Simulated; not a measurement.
# V2CF2 monolayer: vibrational entropy S against temperature, fitted and tested on a withheld row

System: V2CF2 monolayer, 1 C, 2 V and 2 F in the cell. Cell as run: a = 2.986, b = 2.986, c = 33.200 Å, angles 90.0, 90.0, 120.0°, 5 atoms. From the study “Lattice dynamics of V2CF2 monolayer”.

Method: DFT PBE, scalar-relativistic, plane waves, PAW; PAW set soft_1. Settings shared by all rows: cutoff 420 eV, 20×20×1 k-mesh, 4×4×1 q-mesh, Methfessel-Paxton occupations, smearing width 0.2 eV, PAW set soft 1. This run has no spin polarisation, although V can carry a moment. Values taken over the cell's volume include its vacuum. The program's warnings: symmetry narrowed by fft grid. The phonon runs are without spin polarisation, although V often carries a moment. In a sheet or slab the interpolated bending branch near Γ is rough, since the rotational sum rule isn't imposed. The starting cell was built on a prototype and not taken from a measurement. These are harmonic frequencies at zero temperature: anharmonic shifts, linewidths and thermal expansion are left out.

Harmonic thermodynamic functions per atom, from the density of states. Interpolated from a 4×4×1 q mesh.

The table, with one value held back:

| temperature (K) | vibrational entropy S (J/mol-atom/K) |
| --- | --- |
| 0 | 0.00 |
| 100 | 4.61 |
| 200 | 13.11 |
| 300 | 20.34 |
| 400 | 26.26 |
| 500 | ? |
| 600 | 35.34 |
| 700 | 38.95 |
| 800 | 42.13 |
| 900 | 44.96 |
| 1000 | 47.50 |

What vibrational entropy S should the row at temperature = 500 K hold? Fit a suitable law to the other rows.

**Law.** At high temperature the harmonic entropy is S = 3R [ln(T/θ₀) + 1] + b/T², with kθ₀ the geometric mean of ħω, so S − 3R ln T is a straight line in 1/T² (3R = 24.943 J/(mol K), T in K). Only rows from 300 K up are used. In symbols, S − 3R ln T = c0 + c1 (10⁴/T²), with vibrational entropy S in J/mol-atom/K.

**Fit.** Least squares on 7 rows: the means are 0.0371096 for 10⁴/T² and -123.989 for S − 3R ln T; the sums about the means are Sxx = 0.00829651 and Sxy = 0.235877. So c1 = Sxy/Sxx = 28.4309 and c0 = -123.989 − c1 × 0.0371096 = -125.044.

| temperature (K) | 10⁴/T² | S − 3R ln T | computed | fit | computed − fit |
| --- | --- | --- | --- | --- | --- |
| 300 | 0.11111 | -121.9317 | 20.34 | 20.387 | -0.047 |
| 400 | 0.0625 | -123.1875 | 26.26 | 26.180 | 0.080 |
| 600 | 0.027778 | -124.2212 | 35.34 | 35.307 | 0.033 |
| 700 | 0.020408 | -124.4562 | 38.95 | 38.942 | 0.008 |
| 800 | 0.015625 | -124.6069 | 42.13 | 42.137 | -0.007 |
| 900 | 0.012346 | -124.7149 | 44.96 | 44.982 | -0.022 |
| 1000 | 0.01 | -124.8029 | 47.50 | 47.543 | -0.043 |

The intercept is 3R (1 − ln θ₀), so θ₀ = exp(1 − c0/3R) = 409 K, or 284 cm⁻¹.

**Prediction.** At temperature = 500 K, 10⁴/T² = 0.04, the fit gives S − 3R ln T = -123.9068, so the law predicts 31.107 J/mol-atom/K. The computed value is 31.17 J/mol-atom/K, 0.063 above the prediction (0.2 % of it). The row lies between fitted rows, so this is an interpolation.

Cost of the run (DFPT phonons, PBE, V2CF2, 5 atoms, k-mesh 20×20×1, cutoff 420 eV, q-mesh 4×4×1): 33 min of wall time on 4 threads of Arm Neoverse V2, shared host.

[Hosts, paths, dates, database ids (printed as entryN), source tags and the programs' standing remarks are cut or masked in the printed files.]
